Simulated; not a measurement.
The compound is NiSe2 (1T sheet).

The cell holds 3 atoms: 1 Ni and 2 Se. Its edges and angles: a = 3.450 Å, b = 3.450 Å, c = 29.782 Å, α = 90.0°, β = 90.0°, γ = 120.0°. Vacuum lies along c.

```
Ni Se
1.0
     0.00000    2.43949    2.43949
     2.43949   -2.43949    0.00000
    17.19467   17.19467  -17.19467
Ni Se
1 2
Cartesian
  5.4822 5.4822 -5.4822
  7.8109 5.3714 -5.3714
  5.5931 5.5931 -3.1536
```

The structure was relaxed with LDA. The structure was generated from a model, not taken from a measurement. The runs that relaxed it are not among those shown. The program's search for lower electronic states was switched off, so nothing shows that the state found is the lowest. PAW set soft_2, made with PBE.

A constrained-RPA run (non-magnetic LDA; Ni t2g + anion p, bands v9 to v1, 6×6×1 mesh, medium accuracy) builds 9 functions on bands 6.8 eV wide, with 18.0 electrons in the window. The bare on-site interaction is 24.2 eV and the bare J 0.88 eV.

Question: What U and J survive the screening?

On the Ni t2g shell, U = 3.09 eV (13 % of the bare value), U′ = 1.79 eV, J = 0.65 eV.

The parent state is non-magnetic and the interaction static (zero frequency); U depends on the window and the orbitals, so it belongs to this model alone. A window that holds the anion p bands defines a model with explicit ligands; its U belongs to that model and is not the U of DFT+U.

Cost of the run (SCF and constrained RPA, LDA, NiSe2, 3 atoms, k-mesh 12×12×1, cutoff 420 eV, screening k-mesh 6×6×1): 10 min of wall time on 4 threads of Arm Neoverse V2, shared host.

[Paths, hosts, dates, memory and timing lines, banners, echoed tables and standing remarks are left out of the program output.]

[Logs are printed without paths, hosts, clocks, repeated set-up lines and the standing remarks that a program may print on its own settings, such as how far it seeks lower states.]

[Runs of the session that timed out or met a known fault of the program may be left out.]

[Hosts, paths, dates, database ids (printed as entryN), source tags and the programs' standing remarks are cut or masked in the printed files.]
